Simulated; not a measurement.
# Simulated STM of Pt(100)-(3x1)-I, hollow site

Wanted: filled- and empty-state images of Pt(100)-(3x1)-I, hollow site.

Method: plane-wave DFT, PBE-D3(BJ), built-in PAW, in the first sound run; inputs show where later runs differ.

## Step 1: Starting point

The cell holds 13 atoms: 12 Pt and 1 I. Its edges and angles: a = 8.316 Å, b = 2.772 Å, c = 24.886 Å, α = 90.0°, β = 90.0°, γ = 90.0°. Vacuum lies along c.

## Step 2: Relaxation

The structure is relaxed first, because levels and dipoles at a surface follow the positions of the outer atoms.

Input file input.yaml:

```yaml
crystal:
  lattice:
    - [8.3155757468, 0.0, 0.0]
    - [0.0, 2.7718585823, 0.0]
    - [0.0, 0.0, 24.8858414693]
  atoms:
    - { symbol: Pt, position: [0.16666667, 0.5, 0.341559678] }
    - { symbol: Pt, position: [0.5, 0.5, 0.341559678] }
    - { symbol: Pt, position: [0.83333333, 0.5, 0.341559678] }
    - { symbol: Pt, position: [0.0, 0.0, 0.4203193214] }
    - { symbol: Pt, position: [0.33333333, 0.0, 0.4203193214] }
    - { symbol: Pt, position: [0.66666667, 0.0, 0.4203193214] }
    - { symbol: Pt, position: [0.16666667, 0.5, 0.4990789649] }
    - { symbol: Pt, position: [0.5, 0.5, 0.4990789649] }
    - { symbol: Pt, position: [0.83333333, 0.5, 0.4990789649] }
    - { symbol: Pt, position: [0.0, 0.0, 0.5778386083] }
    - { symbol: Pt, position: [0.33333333, 0.0, 0.5778386083] }
    - { symbol: Pt, position: [0.66666667, 0.0, 0.5778386083] }
    - { symbol: I, position: [0.1666666667, 0.5, 0.658440322] }
kpoints:
  mp_grid: { grid: [4, 10, 1] }
hamiltonian:
  xc: pbe
  dispersion: d3bj
scf:
  occupations: { method: fermi_dirac, width: 0.1 }
  convergence: { dr2_threshold: 1.0e-08 }
efield:
  axis: 3
  dipole_correction: true
  ramp_position: 0.97
  ramp_width: 0.06
relax:
  f_tol: 0.015
  max_steps: 90
  constraints: [{ sites: [0, 1, 2, 3, 4, 5] }]
output:
  write_potential: true
  write_density: true
  volumetric_format: npy
```

The run is started by

```
$ dft run input.yaml --threads 4 --pin off --max-ram 6144MiB --backend cpu --events-out ev --progress --plain --runs-dir out
```

Numbers of over 12 decimals in the logs are rounded to 6 here.

The program printed:

```text
Engine: dft, x86_64-unknown-linux-gnu
Pseudopotentials: kind: paw
Pseudopotential: Pt, paw, valence charge 18, recommended cutoff 420 eV (normal), Pt.paw
Pseudopotential: I, paw, valence charge 17, recommended cutoff 420 eV (normal), I.paw
Functional definition: PBE
  parameter kappa = 0.804
  parameter beta = 0.066725
  exchange = pbe_x(kappa = kappa, mu = beta*pi^2/3)
  correlation = pbe_c(beta = beta)
Crystal: 13 atoms, lattice volume = 573.609 Å³
Basis set: ecut = 420 eV, 11225 PW (Γ), exchange–correlation on 120×40×360 points (8 copies of the dense FFT grid, shifted against one another)
Bands: 140, of which v1, the nominal top of the filled ones, is band 117 counted from 1 (116 counted from 0)
Symmetry: 4 space group operations
Space group: Pmm2 (ITA 25), of the structure as read, at distance tolerance 8.3e-5 Å
k-points: 18 of 40
Non-local potential: Pt, projectors of the file, l = 0: 3, l = 1: 2, l = 2: 2, l = 3: 1
Non-local potential: I, projectors of the file, l = 0: 2, l = 1: 2, l = 2: 2, l = 3: 2
PAW form: soft (Blöchl's): semilocal exchange-correlation on the pseudo side does not see the compensation charge
PAW one-centre angular grid: Pt, 590 points (default); XC on 64 Gauss nodes
PAW one-centre angular grid: I, 590 points (default); XC on 64 Gauss nodes
Initial density: superposition of atomic densities (neutral atoms: chi_scale 0, normalization atom), corrected by the library's trained network
Initial wavefunctions: pseudopotential atomic-orbital guess
Functional: x = pbe(κ = 0.804, μ = 0.219515), c = pbe(β = 0.066725)
SCF iter   1: F=—  HF=-157791.470227 eV  |F-HF|=—  |Δ(HF+E_count)|=         —  Δρ=1.39e-2  dr2=1.93e1  ethr=1.77e-3  p=0.123 e·Å  D=3.89e-2 V/Å  ΔV_dip=-0.97 eV  dr2_dipole=7.29e0  V_vac-E_F(+/−)=4.07/5.04 eV  ⟨swp⟩=7.9  Hψ=11084  notcnv=0  defer=90
efield: sawtooth ramp at fractional position 0.9700 (set: `efield.ramp_position`, or a place that a band, a saddle search or an elastic batch's reference lends), width 0.0600; the density the first Hamiltonian is built on has a dipole p = 0.123 e·Å; the dipole correction subtracts the counter field D = 3.89e-2 V/Å, which shifts the + side's vacuum level by -0.97 eV against the − side's; the planar-averaged density in the ramp window peaks in size at 2.0e-5 e/Å³
preconditioner: auto → LDOS  [metal: Δε(μ)=0.004 eV  Ē_g=7.318 eV  σ=0.100 eV  W_gap=0.01  n_scr=102 (ndim 8)  ℏωp=17.5 eV  f_vac=0.588  D(μ)=20.25/eV (n_scr^D=156)  β→1.0]
SCF iter   2: F=—  HF=-157791.223334 eV  |F-HF|=—  |Δ(HF+E_count)|=   2.47e-1  Δρ=3.81e-3  dr2=1.88e-1  ethr=1.77e-3  p=0.214 e·Å  D=6.76e-2 V/Å  ΔV_dip=-1.68 eV  dr2_dipole=1.40e-2  V_vac-E_F(+/−)=4.03/5.71 eV  ⟨swp⟩=2.1  Hψ=2995  notcnv=0  defer=147
SCF iter   3: F=—  HF=-157791.232337 eV  |F-HF|=—  |Δ(HF+E_count)|=   9.00e-3  Δρ=2.74e-3  dr2=1.32e-1  ethr=8.07e-5  p=0.191 e·Å  D=6.03e-2 V/Å  ΔV_dip=-1.50 eV  dr2_dipole=7.82e-3  V_vac-E_F(+/−)=4.01/5.51 eV  ⟨swp⟩=3.2  Hψ=4649  notcnv=0  defer=156
SCF iter   4: F=—  HF=-157791.209390 eV  |F-HF|=—  |Δ(HF+E_count)|=   2.29e-2  Δρ=4.98e-4  dr2=3.30e-3  ethr=5.65e-5  p=0.206 e·Å  D=6.51e-2 V/Å  ΔV_dip=-1.62 eV  dr2_dipole=7.05e-6  V_vac-E_F(+/−)=4.02/5.64 eV  ⟨swp⟩=2.0  Hψ=3682  notcnv=0  defer=156
SCF iter   5: F=—  HF=-157791.209005 eV  |F-HF|=—  |Δ(HF+E_count)|=   3.85e-4  Δρ=2.05e-4  dr2=5.75e-4  ethr=1.42e-6  p=0.206 e·Å  D=6.51e-2 V/Å  ΔV_dip=-1.62 eV  dr2_dipole=3.12e-6  V_vac-E_F(+/−)=4.02/5.64 eV  ⟨swp⟩=2.9  Hψ=4261  notcnv=0  defer=156
SCF iter   6: F=—  HF=-157791.209103 eV  |F-HF|=—  |Δ(HF+E_count)|=   9.84e-5  Δρ=9.72e-5  dr2=1.91e-4  ethr=2.47e-7  p=0.206 e·Å  D=6.51e-2 V/Å  ΔV_dip=-1.62 eV  dr2_dipole=6.65e-7  V_vac-E_F(+/−)=4.03/5.65 eV  ⟨swp⟩=2.2  Hψ=3403  notcnv=0  defer=156
SCF iter   7: F=—  HF=-157791.209102 eV  |F-HF|=—  |Δ(HF+E_count)|=   1.59e-6  Δρ=5.51e-5  dr2=4.20e-5  ethr=8.18e-8  p=0.207 e·Å  D=6.52e-2 V/Å  ΔV_dip=-1.62 eV  dr2_dipole=1.15e-7  V_vac-E_F(+/−)=4.03/5.65 eV  ⟨swp⟩=1.4  Hψ=2619  notcnv=0  defer=156
SCF iter   8: F=—  HF=-157791.209116 eV  |F-HF|=—  |Δ(HF+E_count)|=   1.41e-5  Δρ=2.13e-5  dr2=6.61e-6  ethr=1.80e-8  p=0.207 e·Å  D=6.53e-2 V/Å  ΔV_dip=-1.62 eV  dr2_dipole=2.78e-7  V_vac-E_F(+/−)=4.03/5.65 eV  ⟨swp⟩=2.0  Hψ=3254  notcnv=0  defer=156
SCF iter   9: F=—  HF=-157791.208589 eV  |F-HF|=—  |Δ(HF+E_count)|=   5.27e-4  Δρ=9.12e-6  dr2=1.52e-6  ethr=2.84e-9  p=0.207 e·Å  D=6.52e-2 V/Å  ΔV_dip=-1.62 eV  dr2_dipole=4.76e-9  V_vac-E_F(+/−)=4.03/5.65 eV  ⟨swp⟩=1.9  Hψ=3256  notcnv=0  defer=147
SCF iter  10: F=—  HF=-157791.208590 eV  |F-HF|=—  |Δ(HF+E_count)|=   3.19e-7  Δρ=4.00e-6  dr2=1.87e-7  ethr=6.51e-10  p=0.207 e·Å  D=6.52e-2 V/Å  ΔV_dip=-1.62 eV  dr2_dipole=1.55e-9  V_vac-E_F(+/−)=4.03/5.65 eV  ⟨swp⟩=2.0  Hψ=3317  notcnv=0  defer=147
SCF iter  11: F=—  HF=-157791.208590 eV  |F-HF|=—  |Δ(HF+E_count)|=   1.34e-7  Δρ=1.62e-6  dr2=4.66e-8  ethr=8.02e-11  p=0.207 e·Å  D=6.52e-2 V/Å  ΔV_dip=-1.62 eV  dr2_dipole=5.11e-10  V_vac-E_F(+/−)=4.03/5.65 eV  ⟨swp⟩=2.1  Hψ=3505  notcnv=0  defer=147
SCF iter  12: F=-157791.208590 eV  HF=-157791.208590 eV  |F-HF|=2.97e-8  |Δ(HF+E_count)|=   1.13e-7  Δρ=7.20e-7  dr2=6.69e-9  ethr=4.29e-12  p=0.207 e·Å  D=6.52e-2 V/Å  ΔV_dip=-1.62 eV  dr2_dipole=7.16e-11  V_vac-E_F(+/−)=4.03/5.65 eV  ⟨swp⟩=8.0  Hψ=17818  notcnv=0
SCF 1 converged in 12 iterations: F = -157791.208590 eV  dr2 = 6.69e-9
  greatest PAW one-centre occupation: 1.000 electrons in one spin orbital (limit 2), on the Pt atom at site 8 (counted from 0), in its partial waves of l = 0
relax step   1: F+E_penalty+E_count = -157791.20858995 eV  Δ(F+E_penalty+E_count) = +0.000e0 eV  max|allowed force component| = 1.175e0 eV/Å  Δτ_max = 0.0000 Å  (12 SCF iters, accepted)
Initial density: handed on by an earlier stage of this run
Initial wavefunctions: those handed on with the density
iter 1 solved again at ethr=4.98e-4 eV; its pass at ethr=3.10e-3 eV (dr2=1.16e0 eV) is discarded
SCF iter   1: F=—  HF=-157791.364215 eV  |F-HF|=—  |Δ(HF+E_count)|=         —  Δρ=7.15e-3  dr2=1.26e0  ethr=4.98e-4  p=0.207 e·Å  D=6.52e-2 V/Å  ΔV_dip=-1.62 eV  dr2_dipole=4.29e-1  V_vac-E_F(+/−)=4.04/5.67 eV  ⟨swp⟩=1.1  Hψ=9656  notcnv=0  defer=145
[...]
relax step   4: F+E_penalty+E_count = -157791.36160056 eV  Δ(F+E_penalty+E_count) = -1.288e-3 eV  max|allowed force component| = 3.638e-2 eV/Å  Δτ_max = 0.0156 Å  (9 SCF iters, accepted)
SCF iter   1: F=—  HF=-157791.363030 eV  |F-HF|=—  |Δ(HF+E_count)|=         —  Δρ=4.72e-4  dr2=8.22e-3  ethr=2.17e-5  p=0.176 e·Å  D=5.56e-2 V/Å  ΔV_dip=-1.38 eV  dr2_dipole=3.02e-3  V_vac-E_F(+/−)=4.26/5.65 eV  ⟨swp⟩=3.3  Hψ=4807  notcnv=0  defer=165
efield: sawtooth ramp at fractional position 0.9700 (set: `efield.ramp_position`, or a place that a band, a saddle search or an elastic batch's reference lends), width 0.0600; the density the first Hamiltonian is built on has a dipole p = 0.176 e·Å; the dipole correction subtracts the counter field D = 5.56e-2 V/Å, which shifts the + side's vacuum level by -1.38 eV against the − side's; the planar-averaged density in the ramp window peaks in size at 3.0e-6 e/Å³
preconditioner: auto → LDOS  [metal: Δε(μ)=0.008 eV  Ē_g=7.288 eV  σ=0.100 eV  W_gap=0.02  n_scr=102 (ndim 8)  ℏωp=17.5 eV  f_vac=0.584  D(μ)=21.15/eV (n_scr^D=156)  β→1.0]
SCF iter   2: F=—  HF=-157791.362609 eV  |F-HF|=—  |Δ(HF+E_count)|=   4.21e-4  Δρ=1.85e-4  dr2=5.77e-4  ethr=3.53e-6  p=0.174 e·Å  D=5.48e-2 V/Å  ΔV_dip=-1.36 eV  dr2_dipole=9.76e-5  V_vac-E_F(+/−)=4.28/5.64 eV  ⟨swp⟩=1.3  Hψ=2903  notcnv=0  defer=165
SCF iter   3: F=—  HF=-157791.362577 eV  |F-HF|=—  |Δ(HF+E_count)|=   3.26e-5  Δρ=1.27e-4  dr2=1.38e-4  ethr=2.48e-7  p=0.173 e·Å  D=5.46e-2 V/Å  ΔV_dip=-1.36 eV  dr2_dipole=1.45e-6  V_vac-E_F(+/−)=4.29/5.64 eV  ⟨swp⟩=2.1  Hψ=3584  notcnv=0  defer=165
SCF iter   4: F=—  HF=-157791.362547 eV  |F-HF|=—  |Δ(HF+E_count)|=   3.02e-5  Δρ=3.08e-5  dr2=2.23e-5  ethr=5.91e-8  p=0.173 e·Å  D=5.46e-2 V/Å  ΔV_dip=-1.36 eV  dr2_dipole=1.06e-6  V_vac-E_F(+/−)=4.29/5.64 eV  ⟨swp⟩=2.0  Hψ=3580  notcnv=0  defer=165
SCF iter   5: F=—  HF=-157791.362576 eV  |F-HF|=—  |Δ(HF+E_count)|=   2.94e-5  Δρ=1.62e-5  dr2=5.93e-6  ethr=9.55e-9  p=0.173 e·Å  D=5.45e-2 V/Å  ΔV_dip=-1.36 eV  dr2_dipole=2.31e-7  V_vac-E_F(+/−)=4.29/5.64 eV  ⟨swp⟩=2.2  Hψ=3619  notcnv=0  defer=165
SCF iter   6: F=—  HF=-157791.362054 eV  |F-HF|=—  |Δ(HF+E_count)|=   5.22e-4  Δρ=7.84e-6  dr2=1.21e-6  ethr=2.55e-9  p=0.173 e·Å  D=5.45e-2 V/Å  ΔV_dip=-1.36 eV  dr2_dipole=7.93e-9  V_vac-E_F(+/−)=4.29/5.64 eV  ⟨swp⟩=2.0  Hψ=3522  notcnv=0  defer=165
SCF iter   7: F=—  HF=-157791.362054 eV  |F-HF|=—  |Δ(HF+E_count)|=   2.02e-7  Δρ=4.07e-6  dr2=2.55e-7  ethr=5.18e-10  p=0.173 e·Å  D=5.45e-2 V/Å  ΔV_dip=-1.36 eV  dr2_dipole=5.40e-11  V_vac-E_F(+/−)=4.29/5.64 eV  ⟨swp⟩=1.7  Hψ=2643  notcnv=0  defer=165
SCF iter   8: F=—  HF=-157791.362054 eV  |F-HF|=—  |Δ(HF+E_count)|=   1.31e-7  Δρ=1.72e-6  dr2=4.04e-8  ethr=1.09e-10  p=0.173 e·Å  D=5.45e-2 V/Å  ΔV_dip=-1.36 eV  dr2_dipole=9.74e-13  V_vac-E_F(+/−)=4.29/5.64 eV  ⟨swp⟩=1.7  Hψ=2561  notcnv=0  defer=165
SCF iter   9: F=-157791.362054 eV  HF=-157791.362054 eV  |F-HF|=1.20e-8  |Δ(HF+E_count)|=   3.65e-8  Δρ=5.50e-7  dr2=4.61e-9  ethr=4.29e-12  p=0.173 e·Å  D=5.45e-2 V/Å  ΔV_dip=-1.36 eV  dr2_dipole=9.86e-11  V_vac-E_F(+/−)=4.29/5.64 eV  ⟨swp⟩=9.5  Hψ=16534  notcnv=0
SCF 5 converged in 9 iterations: F = -157791.362054 eV  dr2 = 4.61e-9
relax step   5: F+E_penalty+E_count = -157791.36205448 eV  Δ(F+E_penalty+E_count) = -4.539e-4 eV  max|allowed force component| = 1.187e-2 eV/Å  Δτ_max = 0.0197 Å  (9 SCF iters, accepted)
NSCF: frozen V_eff on 18 k-points
the band table was solved once a step of the walk had ended and its energy, with any forces and stress, was formed, with the checks that follow a solve (12907 applications of the Hamiltonian). They found nothing against the state; the energy, forces and stress were not computed again (output.eigenvalues in the input reference)
WARN: The output density's exchange-correlation potential varies sharply where the density is thin. Do not read a vacuum level from v_tot or v_xc, or from such a field of the output density. On a cell that repeats whose density bears no net charge and no dipole along the vacuum's axis use v_es (v_loc + v_h of the components); under efield.dipole_correction with no amplitude use v_es + v_field, which holds any externa [...]
SCF converged after 9 iterations
Free energy (F): -157791.362054 eV
Harris-Foulkes:  -157791.362054 eV  (|F-HF|=1.20e-8)
Internal energy: -157790.685957 eV  (E = F + TS)
E sigma→0 (E₀):  -157791.024006 eV
Entropy (-TS):   -0.676097 eV (-52.007 meV/atom)
Fermi energy:    4.762322 eV
Dipole field:    D = 0.054524 V/Å  (p = 0.172840 e·Å, saw-weighted, corrected)
Work function:   Φ+ = 4.2878 eV   Φ− = 5.6447 eV
Levels:          The Fermi level and band energies are counted from a zero that moves with the ramp; work functions are not
--- Per-component energies (eV) ---
  E_band       = -5921.616071
  E_kinetic    = 7840.027623
  E_local      = -394123.031504  (includes V_loc(G=0)·N_el)
  E_nonlocal   = 2311.673596
  E_hartree    = 192837.539758
  E_xc         = -3264.389211
  E_vxc        = -3755.358394  (∫ρ·V_xc dr)
  E_paw        = -118264.352349  (= ΣΔE_a)
  E_vpaw       = -3877.883626  (= ΣTr[D̂ρ^β])
  E_aug_tail   = 0.002391  (compensation charges beyond the density's cutoff)
  E_efield     = 0.004712  (sawtooth field / dipole correction)
  E_vefield    = 7.889896  (∫n·V_field dr)
  E_ewald      = 154879.018294
  E_disp       = -7.179267  (pairwise vdW)
  E_smearing   = -0.676097  (= −TS)
  E_closure    = -0.000000  (closes the sum)
  Σ components = -157791.362054   (vs F -157791.362054, Δ=0.00e0)
--- Forces (eV/Å), atoms counted from 1 ---
  atom   1  Pt     0.00000000     0.00000000     0.10583031
  atom   2  Pt    -0.00415807     0.00000000     0.08414451
  atom   3  Pt     0.00415807    -0.00000000     0.08414451
  atom   4  Pt     0.03527862    -0.00000000    -0.12347595
  atom   5  Pt    -0.03527862     0.00000000    -0.12347595
  atom   6  Pt     0.00000000    -0.00000000    -0.02223958
  atom   7  Pt     0.00000000     0.00000000    -0.01186581
  atom   8  Pt     0.00258541     0.00000000     0.00370631
  atom   9  Pt    -0.00258541    -0.00000000     0.00370631
  atom  10  Pt    -0.00457001     0.00000000    -0.00279007
  atom  11  Pt     0.00457001    -0.00000000    -0.00279007
  atom  12  Pt    -0.00000000     0.00000000    -0.00294170
  atom  13  I      0.00000000     0.00000000     0.00805651
  max |Σ_I F_I| component: 9.32e-6 eV/Å
--- Band table (eV; the first three rows and the last of 18) ---
  k-point 0: bands = [... 113 lower, 4.2117, 4.2471, 4.5938, 4.6721, 4.6975, 4.7839, 4.8165, 4.8727, ... 19 higher]
  k-point 1: bands = [... 113 lower, 4.1933, 4.3113, 4.3986, 4.6020, 4.6196, 4.6826, 4.7279, 4.7836, ... 19 higher]
  k-point 2: bands = [... 113 lower, 4.1558, 4.1652, 4.1971, 4.2904, 4.7129, 4.7492, 4.8093, 4.9286, ... 19 higher]
  k-point 17: bands = [... 113 lower, 5.2491, 5.2622, 5.7421, 5.8502, 6.9993, 7.0177, 7.0286, 7.2113, ... 19 higher]
--- Relaxed structure (5 steps of the walk, 5 accepted, 0 SCFs on fresh bases) ---
  F+E_penalty+E_count = -157791.36205448 eV   max|allowed force component| = 1.187e-2 eV/Å
  atoms:
    - { symbol: Pt, position: [0.166667, 0.5, 0.341560] }
    - { symbol: Pt, position: [0.500000, 0.5, 0.341560] }
    - { symbol: Pt, position: [0.833333, 0.5, 0.341560] }
    - { symbol: Pt, position: [1.6666666615193182e-9, 0.0, 0.4203193214] }
    - { symbol: Pt, position: [0.333333, 0.0, 0.4203193214] }
    - { symbol: Pt, position: [0.666667, 0.0, 0.4203193214] }
    - { symbol: Pt, position: [0.166667, 0.5, 0.499586] }
    - { symbol: Pt, position: [0.499578, 0.5, 0.499099] }
    - { symbol: Pt, position: [0.833755, 0.5, 0.499099] }
    - { symbol: Pt, position: [-0.00833661, 1.3883239581577106e-18, 0.578875] }
    - { symbol: Pt, position: [0.341670, -1.388323958157702e-18, 0.578875] }
    - { symbol: Pt, position: [0.666667, 0, 0.577895] }
    - { symbol: I, position: [0.166667, 0.5, 0.667589] }
```

Run time: 2.6 min. Hardware: 4 threads of Intel Xeon Platinum 8223CL at 3.00GHz (Skylake/Cascade Lake), shared host; peak memory 2.3 GiB.

Relaxation path:

| step | energy less that of the first step (eV) | largest force component (eV/Å) |
| --- | --- | --- |
| 1 | 0.0000 | 1.1753 |
| 2 | -0.1021 | 0.7875 |
| 3 | -0.1517 | 0.0909 |
| 4 | -0.1530 | 0.0364 |
| 5 | -0.1535 | 0.0119 |

The run keeps the 4 symmetry operations that it works with, so distortions that break them were not tested.

The atoms that moved most (Å):

| atom | dx | dy | dz | length |
| --- | --- | --- | --- | --- |
| I13 | 0.000 | 0.000 | 0.228 | 0.228 |
| Pt11 | 0.069 | 0.000 | 0.026 | 0.074 |
| Pt10 | -0.069 | 0.000 | 0.026 | 0.074 |
| Pt7 | 0.000 | 0.000 | 0.013 | 0.013 |

This step gave:

```yaml
energy_at_zero_smearing: -157791.0240 eV
work_function_upper_face: 4.288 eV
work_function_lower_face: 5.645 eV
dipole_along_the_normal: 0.1728 e·Å
step_between_the_vacuum_levels: -1.357 eV
```

The relaxation took 5 steps and lowered the energy by 0.15 eV; the largest force on the free atoms ends at 0.012 eV/Å.

The work function of the upper face is 4.29 eV.

(Continued in part 2 of 3.)

[Logs are printed without paths, hosts, clocks, repeated set-up lines and the standing remarks that a program may print on its own settings, such as how far it seeks lower states.]

[Hosts, paths, dates, database ids (printed as entryN), source tags and the programs' standing remarks are cut or masked in the printed files.]
